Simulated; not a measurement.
**PbO2 monolayer (1T): phonon inputs changed**

Aim: a phonon run on PbO2 monolayer (1T) at the usual settings, then tests of other inputs against it.

Main program and level: unnamed code; DFT PBE, scalar-relativistic, plane waves, PAW.

**1. The starting structure**

The cell holds 3 atoms: 1 Pb and 2 O. Its edges and angles: a = 3.414 Å, b = 3.414 Å, c = 28.308 Å, α = 90.0°, β = 90.0°, γ = 120.0°. Vacuum lies along c.

**2. Zone-centre response**

The cell comes from relaxations at this level that are not shown. The zone centre comes first: it holds the modes that light can see, as far as symmetry allows. The response to a homogeneous field gives the Born charges and the dielectric tensor, and its change with displacement the Raman tensors.

input.yaml

```yaml
crystal:
  lattice:
    - [3.4140422025, 0.0, 0.0]
    - [-1.7070211013, 2.956647277, 0.0]
    - [0.0, 0.0, 28.308]
  atoms:
    - { symbol: Pb, position: [0.0, 0.0, 0.3532570298] }
    - { symbol: O, position: [0.3333333333, 0.6666666667, 0.3907564203] }
    - { symbol: O, position: [0.6666666667, 0.3333333333, 0.3157576393] }
  periodic: [true, true, false]
kpoints:
  mp_grid: { grid: [12, 12, 1] }
hamiltonian:
  xc: pbe
scf:
  occupations: { method: fixed }
output:
  eigenvalues: true
phonons:
  method: dfpt
  dielectric: true
  raman: true
```

Started as:

```
> dft run input.yaml --threads 4 --pin off --max-ram 14336MiB --backend cpu --events-out ev --progress --plain --runs-dir out
```

Numbers of over 12 decimals in the logs are rounded to 6 here.

The program printed:

```text
Warning: phonons.dielectric: true without phonons.rigid_motions: the static dielectric tensor ε⁰ will be withheld (ε∞, Z* and the rows of modes are given); for a crystal or a slab, whose only rigid motions are the translations, set phonons.rigid_motions: translations
Warning: crystal.symmetry: narrowed to the stabiliser of the run's FFT grids — unitary ops 12 → 6. A phonons.method: dfpt run fills in the rows of the dynamical matrix that it does not solve by its symmetry operations, which is exact only for operations that map its FFT grids onto themselves: filled in by any other, the frequencies could depend on the order in which like atoms are typed, or, by more than the grids' own error, on where the crystal sits among the grids' points. Excluded: 6 operations. The run can therefore solve more perturbations, solve them on more k-points, or both, and cost more. [rest of the remark cut]
Engine: dft, x86_64-unknown-linux-gnu
Pseudopotentials: kind: paw
Pseudopotential: Pb, paw, valence charge 14, recommended cutoff 420 eV (normal), Pb.paw
Pseudopotential: O, paw, valence charge 6, recommended cutoff 420 eV (normal), O.paw
Functional definition: PBE
  parameter kappa = 0.804
  parameter beta = 0.066725
  exchange = pbe_x(kappa = kappa, mu = beta*pi^2/3)
  correlation = pbe_c(beta = beta)
Crystal: 3 atoms, lattice volume = 285.744 Å³
Basis set: ecut = 420 eV, 5579 PW (Γ), exchange–correlation on 48×48×384 points (8 copies of the dense FFT grid, shifted against one another)
Bands: 17, of which v1, the nominal top of the filled ones, is band 13 counted from 1 (12 counted from 0)
Symmetry: 12 space group operations
k-points: 43 of 144 (irreducible under 2 space group operations, time reversal used)
Non-local potential: Pb, projectors of the file, l = 0: 2, l = 1: 2, l = 2: 2, l = 3: 2
Non-local potential: O, projectors of the file, l = 0: 2, l = 1: 2, l = 2: 1
PAW form: soft (Blöchl's): semilocal exchange-correlation on the pseudo side does not see the compensation charge
PAW one-centre angular grid: Pb, 590 points (default); XC on 64 Gauss nodes
PAW one-centre angular grid: O, 110 points (default); XC on 64 Gauss nodes
Initial density: superposition of atomic densities (neutral atoms: chi_scale 0, normalization atom), corrected by the library's trained network
Initial wavefunctions: pseudopotential atomic-orbital guess
Functional: x = pbe(κ = 0.804, μ = 0.219515), c = pbe(β = 0.066725)
SCF iter   1: F=—  HF=-13038.434851 eV  |F-HF|=—  |Δ(HF+E_count)|=         —  Δρ=1.30e-3  dr2=4.02e-3  ethr=1.77e-3  ⟨swp⟩=7.1  Hψ=4753  notcnv=0  defer=84
preconditioner: auto → none  [insulator: Δε(μ)=1.274 eV  Ē_g=16.242 eV  n_scr=16 (ndim 8)  ℏωp=11.2 eV  f_vac=0.818  ε∞_Penn≈1.5]
SCF iter   2: F=—  HF=-13038.436210 eV  |F-HF|=—  |Δ(HF+E_count)|=   1.36e-3  Δρ=8.44e-4  dr2=1.27e-3  ethr=1.55e-5  ⟨swp⟩=4.7  Hψ=2610  notcnv=0  defer=86
SCF iter   3: F=—  HF=-13038.436198 eV  |F-HF|=—  |Δ(HF+E_count)|=   1.15e-5  Δρ=3.38e-4  dr2=1.68e-4  ethr=4.87e-6  ⟨swp⟩=3.8  Hψ=1615  notcnv=0  defer=86
SCF iter   4: F=—  HF=-13038.436372 eV  |F-HF|=—  |Δ(HF+E_count)|=   1.74e-4  Δρ=1.14e-4  dr2=2.11e-5  ethr=6.48e-7  ⟨swp⟩=3.3  Hψ=1691  notcnv=0  defer=86
SCF iter   5: F=—  HF=-13038.436420 eV  |F-HF|=—  |Δ(HF+E_count)|=   4.83e-5  Δρ=2.15e-5  dr2=8.49e-7  ethr=8.10e-8  ⟨swp⟩=3.3  Hψ=1511  notcnv=0  defer=86
SCF iter   6: F=—  HF=-13038.436423 eV  |F-HF|=—  |Δ(HF+E_count)|=   2.44e-6  Δρ=1.64e-6  dr2=6.79e-9  ethr=3.26e-9  ⟨swp⟩=3.4  Hψ=1672  notcnv=0  defer=86
SCF iter   7: F=—  HF=-13038.436423 eV  |F-HF|=—  |Δ(HF+E_count)|=   1.76e-8  Δρ=4.31e-7  dr2=4.17e-10  ethr=2.61e-11  ⟨swp⟩=3.7  Hψ=1875  notcnv=0  defer=86
SCF iter   8: F=-13038.436423 eV  HF=-13038.436423 eV  |F-HF|=2.53e-10  |Δ(HF+E_count)|=  2.40e-10  Δρ=7.07e-8  dr2=6.69e-12  ethr=1.00e-12  ⟨swp⟩=27.5  Hψ=9281  notcnv=0
SCF 1 converged in 8 iterations: F = -13038.436423 eV  dr2 = 6.69e-12
  greatest PAW one-centre occupation: 0.987 electrons in one spin orbital (limit 2), on the Pb atom at site 0 (counted from 0), in its partial waves of l = 2
DFPT response loops at Γ: preconditioner auto → none (the input reference at scf.mixing.eps_inf says where Resta's filter doesn't serve); β = 0.50; Broyden in place of MSR1
── the response to a field inside a basis, on 16×16×2 k-points: an SCF that follows is theirs, and a resumed run solves both again ──
Bands: 14, of which v1, the nominal top of the filled ones, is band 13 counted from 1 (12 counted from 0)
k-points: 136 of 512 (irreducible under 2 space group operations, time reversal used)
Initial density: handed on by an earlier stage of this run
Initial wavefunctions: pseudopotential atomic-orbital guess (no wavefunctions were taken with the density)
Eigensolver: Dense (136 Hₖ)
SCF iter   1: F=—  HF=-13038.433618 eV  |F-HF|=—  |Δ(HF+E_count)|=         —  Δρ=1.51e-4  dr2=1.33e-5  ethr=1.00e-1
preconditioner: auto → none  [insulator: Δε(μ)=1.319 eV  Ē_g=12.201 eV  n_scr=16 (ndim 8)  ℏωp=11.2 eV  f_vac=0.817  ε∞_Penn≈1.8]
SCF iter   2: F=—  HF=-13038.433620 eV  |F-HF|=—  |Δ(HF+E_count)|=   2.16e-6  Δρ=6.47e-5  dr2=5.52e-6  ethr=5.12e-8
SCF iter   3: F=—  HF=-13038.433621 eV  |F-HF|=—  |Δ(HF+E_count)|=   8.26e-7  Δρ=3.85e-5  dr2=1.39e-6  ethr=2.12e-8
SCF iter   4: F=—  HF=-13038.433621 eV  |F-HF|=—  |Δ(HF+E_count)|=   8.67e-8  Δρ=4.04e-6  dr2=1.63e-8  ethr=5.35e-9
SCF iter   5: F=—  HF=-13038.433621 eV  |F-HF|=—  |Δ(HF+E_count)|=   8.51e-9  Δρ=1.21e-6  dr2=1.38e-9  ethr=6.25e-11
SCF iter   6: F=-13038.433621 eV  HF=-13038.433621 eV  |F-HF|=2.36e-11  |Δ(HF+E_count)|=  9.15e-10  Δρ=5.60e-8  dr2=9.88e-12  ethr=5.31e-12
SCF 1 converged in 6 iterations: F = -13038.433621 eV  dr2 = 9.88e-12
DFPT response loops at Γ: mixed as the last ones told, above
DFPT response loops at Γ: mixed as the last ones told, above
SCF converged after 8 iterations
Free energy (F): -13038.436423 eV
Harris-Foulkes:  -13038.436423 eV  (|F-HF|=2.53e-10)
Internal energy: -13038.436423 eV  (E = F + TS)
E sigma→0 (E₀):  -13038.436423 eV
Fermi energy:    -8.086352 eV
--- Per-component energies (eV) ---
  E_band       = -449.316664
  E_kinetic    = 637.310872
  E_local      = -38429.115902  (includes V_loc(G=0)·N_el)
  E_nonlocal   = 451.102218
  E_hartree    = 18814.071596
  E_xc         = -363.143988
  E_vxc        = -314.659895  (∫ρ·V_xc dr)
  E_paw        = -10731.701481  (= ΣΔE_a)
  E_vpaw       = -422.101877  (= ΣTr[D̂ρ^β])
  E_aug_tail   = 0.004715  (compensation charges beyond the density's cutoff)
  E_ewald      = 16583.035548
  E_smearing   = -0.000000  (= −TS)
  E_closure    = -0.000000  (closes the sum)
  Σ components = -13038.436423   (vs F -13038.436423, Δ=0.00e0)
--- Band table (eV; the first three rows and the last of 43) ---
  k-point 0: bands = [... 9 lower, -9.2390, -8.6138, -8.4290, -8.4290, -6.8044, -2.9154, -0.3102, -0.1800]
  k-point 1: bands = [... 9 lower, -9.3399, -8.7321, -8.4193, -8.4132, -6.5607, -2.6834, -0.2387, -0.0571]
  k-point 2: bands = [... 9 lower, -9.6048, -8.9269, -8.3838, -8.3748, -6.0087, -2.1378, -0.1018, 0.3111]
  k-point 42: bands = [... 9 lower, -10.7147, -9.7165, -8.3604, -8.0882, -4.5542, 0.0930, 0.1724, 2.2669]
--- Phonons (Γ-DFPT): 6 representative perturbations + reference, on 43 of 144 k-points (Σ response iterations 29) ---
  ASR residual: 1.192e-4 → 0.000e0 eV/Å²; symmetrization residual: 1.810e-5 eV/Å²
  The last average, over the group as it would stand without the narrowing to the FFT grids, took up to 3.781e-7 eV/Å² of the zone centre's force constants
  ASR residual per site (eV/Å²): 1.09e-4 1.19e-4 1.19e-4
  Γ frequencies (cm⁻¹): 0.00 0.00 0.00 305.27 305.27 340.44 340.44 405.23 413.73
  ε∞ (high-frequency dielectric tensor):
        1.932260     0.000000     0.000000
        0.000000     1.932260     0.000000
        0.000000     0.000000     1.112232
  α∞ (the layer's polarisability for a field applied outside it; Å, Gaussian; ε∞ is over the cell's 28.308 Å):
        2.100082     0.000000     0.000000
        0.000000     2.100082     0.000000
        0.000000     0.000000     0.252823
  ε⁰ (static dielectric tensor): not given — the deck does not say what the cell's rigid motions are, and on a molecule in a box or a wire the rigid rotations would enter the sum over the modes at Γ. For a crystal or a slab, whose only rigid motions are the translations, set phonons.rigid_motions: translations.
  Born effective charges Z* (e; rows j = field, columns β = displacement):
    site 0:
         4.89092    0.00000    0.00000
         0.00000    4.89092    0.00000
         0.00000    0.00000    0.57183
    site 1:
        -2.44546   -0.00000   -0.00000
        -0.00000   -2.44546   -0.00000
        -0.00000   -0.00000   -0.28591
    site 2:
        -2.44546   -0.00000   -0.00000
        -0.00000   -2.44546   -0.00000
        -0.00000   -0.00000   -0.28591
  Z* charge neutrality: 2.944e-3 e pre-enforcement
  solved inside a basis spanned on kpoints, on 16×16×2 k-points: ε∞ is read to err by 4.4e-3, Z* by 1.7e-2 e (field_mesh: kpoints solves on kpoints); Z* is corrected for what the basis lacks
  Raman tensors (in the event stream and the table raman_tensors.tsv): an entry may err by 1.1e-2 Å², one of the second-order susceptibility by 2.0e-20 pm/V (basis, points and sum rule); their sum over the sites missed zero by 1.776e-15 Å² ahead of its enforcement
  optical modes at Γ without the LO–TO term, one row a degenerate level:
      ω (cm⁻¹)  modes    IR ((D/Å)²/amu)  static Raman (Å⁴/amu)  depolarisation
        305.27      2            39.8216                 0.0000               —
        340.44      2             0.0000                56.3945           0.750
        405.23      1             0.0000               184.2661           0.101
        413.73      1             0.2722                 0.0000               —
```

The job ended after 4 min (4 threads of Intel Xeon Platinum 8375C at 2.90GHz (Ice Lake), shared host; peak memory 2.4 GiB; 16 min of CPU time).

Numbers from this step:

* gap on the k-mesh: 1.282 eV
* sum-rule residual before enforcement: 1.19e-4 eV/Å²
* miss of the charge sum rule: 0.002944 e
* estimated error of the dielectric tensor: 0.004380
* estimated error of the Born charges: 0.01658 e
* point group: -3m
* area per atom: 3.365 Å²
* highest optical mode at the zone centre (no LO-TO term): 413.7 cm⁻¹
* lowest optical zone-centre mode: 305.3 cm⁻¹
* largest Born charge (third of the trace): 3.451 e

Without the LO-TO term. Patterns of degenerate modes are one choice out of their space. The modes at Γ (shares of kinetic energy by element, %):

| mode | frequency (cm⁻¹) | symmetry | Pb % | O % |
| --- | --- | --- | --- | --- |
| 1 | 0.0 | acoustic | 87 | 13 |
| 2 | 0.0 | acoustic | 87 | 13 |
| 3 | 0.0 | acoustic | 87 | 13 |
| 4 | 305.3 | Eu | 13 | 87 |
| 5 | 305.3 | Eu | 13 | 87 |
| 6 | 340.4 | Eg | 0 | 100 |
| 7 | 340.4 | Eg | 0 | 100 |
| 8 | 405.2 | A1g | 0 | 100 |
| 9 | 413.7 | A2u | 13 | 87 |

Displacements in mode 4 (305.3 cm⁻¹), the largest set to 1:
```
Pb1  0.00 -0.15  0.00
O2   0.00  1.00  0.00
O3   0.00  1.00  0.00
```

Displacements in mode 6 (340.4 cm⁻¹), the largest set to 1:
```
Pb1  0.00  0.00  0.00
O2   0.00  1.00  0.00
O3   0.00 -1.00  0.00
```

Before it was imposed, the acoustic sum rule was missed by 1.2e-4 eV/Å² and the charge sum rule by 0.0029 e. Small misses are needed for a sound result but don't prove that mesh and cutoff are converged. The lowest optical mode is real, 305 cm⁻¹.

**3. Response at finite wavevector**

Stability and thermal properties need the whole zone. Linear response on a 6×6×1 q mesh gives force constants as far as a supercell of that size would, and the tensors from the zone-centre run are typed in so that the long-range dipole term is interpolated apart.

input.yaml, the sections that differ from step 2:

```yaml
phonons:
  method: dfpt
  qmesh: [6, 6, 1]
  temperatures: { t_max: 1000, t_step: 50 }
  qpath:
    path:
      - [0.0, 0.0, 0.0]
      - [0.5, 0.0, 0.0]
      - [0.33333333, 0.33333333, 0.0]
      - [0.0, 0.0, 0.0]
    npoints: 10
  isolated: true
  non_analytic_term:
    high_frequency_dielectric_tensor: [[1.9323, 0.0, 0.0], [0.0, 1.9323, 0.0], [0.0, 0.0, 1.1122]]
    born_effective_charges:
      - { species: Pb, tensor: [[4.8909, 0.0, 0.0], [0.0, 4.8909, 0.0], [0.0, 0.0, 0.5718]] }
      - { species: O, tensor: [[-2.4455, 0.0, 0.0], [0.0, -2.4455, 0.0], [0.0, 0.0, -0.2859]] }
      - { species: O, tensor: [[-2.4455, 0.0, 0.0], [0.0, -2.4455, 0.0], [0.0, 0.0, -0.2859]] }
    source: "zone-centre run at this cell"
# crystal, kpoints, hamiltonian, scf, output: as in step 2
```

The program printed:

```text
Warning: phonons: the dynamical matrix that this run interpolates holds no multipole term above the dipole-dipole one, and a site of this crystal is no centre of inversion, so its interpolated transverse optical and acoustic branches and sound speeds can stay off near Gamma, and the density of states and the thermodynamics with them. What a run solves at a wave vector of phonons.qpoints, Gamma apart, where the deck admits one, is free of this, and under fd what a larger phonons.supercell samples
[...]
Crystal: 3 atoms, lattice volume = 285.744 Å³
Basis set: ecut = 420 eV, 5579 PW (Γ), exchange–correlation on 48×48×384 points (8 copies of the dense FFT grid, shifted against one another)
Bands: 17, of which v1, the nominal top of the filled ones, is band 13 counted from 1 (12 counted from 0)
Symmetry: 12 space group operations
k-points: 19 of 144 (irreducible under 6 space group operations, time reversal used)
[...]
SCF iter   1: F=—  HF=-13038.435087 eV  |F-HF|=—  |Δ(HF+E_count)|=         —  Δρ=1.30e-3  dr2=4.03e-3  ethr=1.77e-3  ⟨swp⟩=7.3  Hψ=2127  notcnv=0  defer=37
[...]
SCF iter   9: F=-13038.436423 eV  HF=-13038.436423 eV  |F-HF|=2.91e-11  |Δ(HF+E_count)|=  3.27e-10  Δρ=2.32e-8  dr2=1.85e-12  ethr=1.00e-12  ⟨swp⟩=25.5  Hψ=3678  notcnv=0
SCF 1 converged in 9 iterations: F = -13038.436423 eV  dr2 = 1.85e-12
[...]
NSCF: frozen V_eff on 19 k-points
[...]
DFPT response loops at q = (0, 0, 0) (fractional): preconditioner auto → none (the input reference at scf.mixing.eps_inf says where Resta's filter doesn't serve); β = 0.50; Broyden in place of MSR1
[...]
SCF converged after 9 iterations
Free energy (F): -13038.436423 eV
[...]
Internal energy: -13038.436423 eV  (E = F + TS)
E sigma→0 (E₀):  -13038.436423 eV
Fermi energy:    -8.086350 eV
[...]
--- Band table (eV; the first three rows and the last of 19) ---
  k-point 0: bands = [... 9 lower, -9.2390, -8.6138, -8.4290, -8.4290, -6.8044, -2.9154, -0.3099, -0.1797]
  k-point 1: bands = [... 9 lower, -9.3399, -8.7321, -8.4192, -8.4132, -6.5607, -2.6834, -0.2385, -0.0567]
  k-point 2: bands = [... 9 lower, -9.6048, -8.9269, -8.3838, -8.3748, -6.0087, -2.1378, -0.1017, 0.3115]
  k-point 18: bands = [... 9 lower, -10.9927, -10.2837, -8.1704, -8.1704, -4.3202, 0.7587, 1.0960, 1.0960]
--- Phonons (Γ-DFPT): 6 representative perturbations + reference (Σ response iterations 26) ---
  ASR residual: 4.379e-5 → 0.000e0 eV/Å²; symmetrization residual: 5.714e-6 eV/Å²
[...]
ASR residual per site (eV/Å²): 3.49e-5 4.17e-5 4.38e-5
  Γ frequencies (cm⁻¹): 0.00 0.00 0.00 305.27 305.27 340.44 340.44 405.23 413.73
--- Phonons (arbitrary-q DFPT): 7 irreducible q on the 6×6×1 mesh ---
  q = [0.0000, 0.0000, 0.0000] (star 1, of the zone-centre solve; hermiticity 6.55e-7, symmetrization 7.16e-11, taken by the last average 1.09e-7): -0.00 0.00 0.00 305.27 305.27 340.44 340.44 405.23 413.73
  q = [0.0000, 0.1667, 0.0000] (star 6, 9 solved perturbations on 78 of 144 k-point pairs; hermiticity 5.32e-7, symmetrization 6.32e-11, taken by the last average 1.88e-7): 16.54 47.46 85.43 286.58 329.43 366.12 393.13 420.23 465.70
[...]
q = [0.1667, 0.1667, 0.0000] (star 6, 6 solved perturbations in 666 linear systems a pass and spin channel, the states on 144 of 144 k-point pairs; hermiticity 1.86e-6, symmetrization 1.14e-10, taken by the last average 5.61e-7): 35.25 90.87 128.16 295.96 335.60 351.68 394.23 436.92 471.29
[...]
sum rule: each row above includes the acoustic sum rule's correction from the zone centre's row sums; it moved no ω² by more than (0.86 cm⁻¹)²
  mesh force constants: q→R imaginary residual 1.20e-16; ASR residual 4.379e-5 → 0.000e0 eV/Å²; symmetrization residual 1.421e-14 eV/Å²
  interpolated dispersion: 31 rows × 9 modes
  density of states and harmonic sums: on the 24×24×1 q-mesh, interpolated from the force constants of a 6×6×1 supercell (with the dipole–dipole term of supplied tensors)
  largest difference from the sums on the solved wave vectors: F 2.85e-2 eV, S 3.53e-5 and C_V 6.70e-6 eV/K
  zero-point energy: 0.158428 eV/cell   skipped modes (ω ≤ 0): 3   left out of the sums: 5.79e-4 of the cell's modes: C_V's classical limit lies that fraction below 3 k_B per atom; for a crystal, a wire or a layer, F and S can be off by more, and a phonons.interpolated_qmesh denser along its periods is the remedy for the sampling
```

It took 6.6 min on 4 threads; peak memory 1.9 GiB.

Numbers from this step:

```yaml
sum_rule_residual_before_enforcement: 4.38e-5 eV/Å²
lowest_frequency_on_the_path: 0 cm⁻¹
highest_frequency_on_the_path_or_at_a_solved_wavevector: 475.5 cm⁻¹
mean_frequency: 283.8 cm⁻¹
lowest_mode_on_the_q_mesh_acoustic_modes_at_gamma_apart: 16.54 cm⁻¹
zero_point_energy_per_atom: 52.81 meV
heat_capacity_at_300_k: 20.79 J/(mol atoms K)
vibrational_entropy_at_300_k: 25.94 J/(mol atoms K)
edges_of_the_widest_gap_between_branches_on_path_and_mesh: 177.8, 260.6 cm⁻¹
```

Frequencies (cm⁻¹) solved at each irreducible wavevector; negative means imaginary. Frequencies by wavevector, by row:

| q in reciprocal lattice units | star | mode 1 | mode 2 | mode 3 | mode 4 | mode 5 | mode 6 | mode 7 | mode 8 | mode 9 |
| --- | --- | --- | --- | --- | --- | --- | --- | --- | --- | --- |
| 0 0 0 | 1 | 0 | 0 | 0 | 305.3 | 305.3 | 340.4 | 340.4 | 405.2 | 413.7 |
| 0 0.1667 0 | 6 | 16.5 | 47.5 | 85.4 | 286.6 | 329.4 | 366.1 | 393.1 | 420.2 | 465.7 |
| 0 0.3333 0 | 6 | 43.5 | 85.9 | 152.4 | 268 | 327.4 | 374 | 394.3 | 430.3 | 475.4 |
| 0 -0.5 0 | 3 | 54.5 | 101.4 | 177.8 | 260.6 | 343.8 | 350.1 | 404.6 | 433.1 | 474.8 |
| 0.1667 0.1667 0 | 6 | 35.2 | 90.9 | 128.2 | 296 | 335.6 | 351.7 | 394.2 | 436.9 | 471.3 |
| 0.1667 0.3333 0 | 12 | 50.6 | 119.7 | 161.2 | 306.5 | 328.6 | 346.3 | 414.3 | 435.8 | 469.5 |
| 0.3333 0.3333 0 | 2 | 51.8 | 151.1 | 151.1 | 328.2 | 328.2 | 340 | 432.8 | 432.8 | 460.9 |

Symmetry leaves 7 wavevectors to solve. The lowest mode among them, the acoustic zeros apart, lies at q = (0, 0.167, 0) and is real, 16.5 cm⁻¹.

[end of part 1 of 2]

[Logs are printed without paths, hosts, clocks, repeated set-up lines and the standing remarks that a program may print on its own settings, such as how far it seeks lower states.]

[Hosts, paths, dates, database ids (printed as entryN), source tags and the programs' standing remarks are cut or masked in the printed files.]
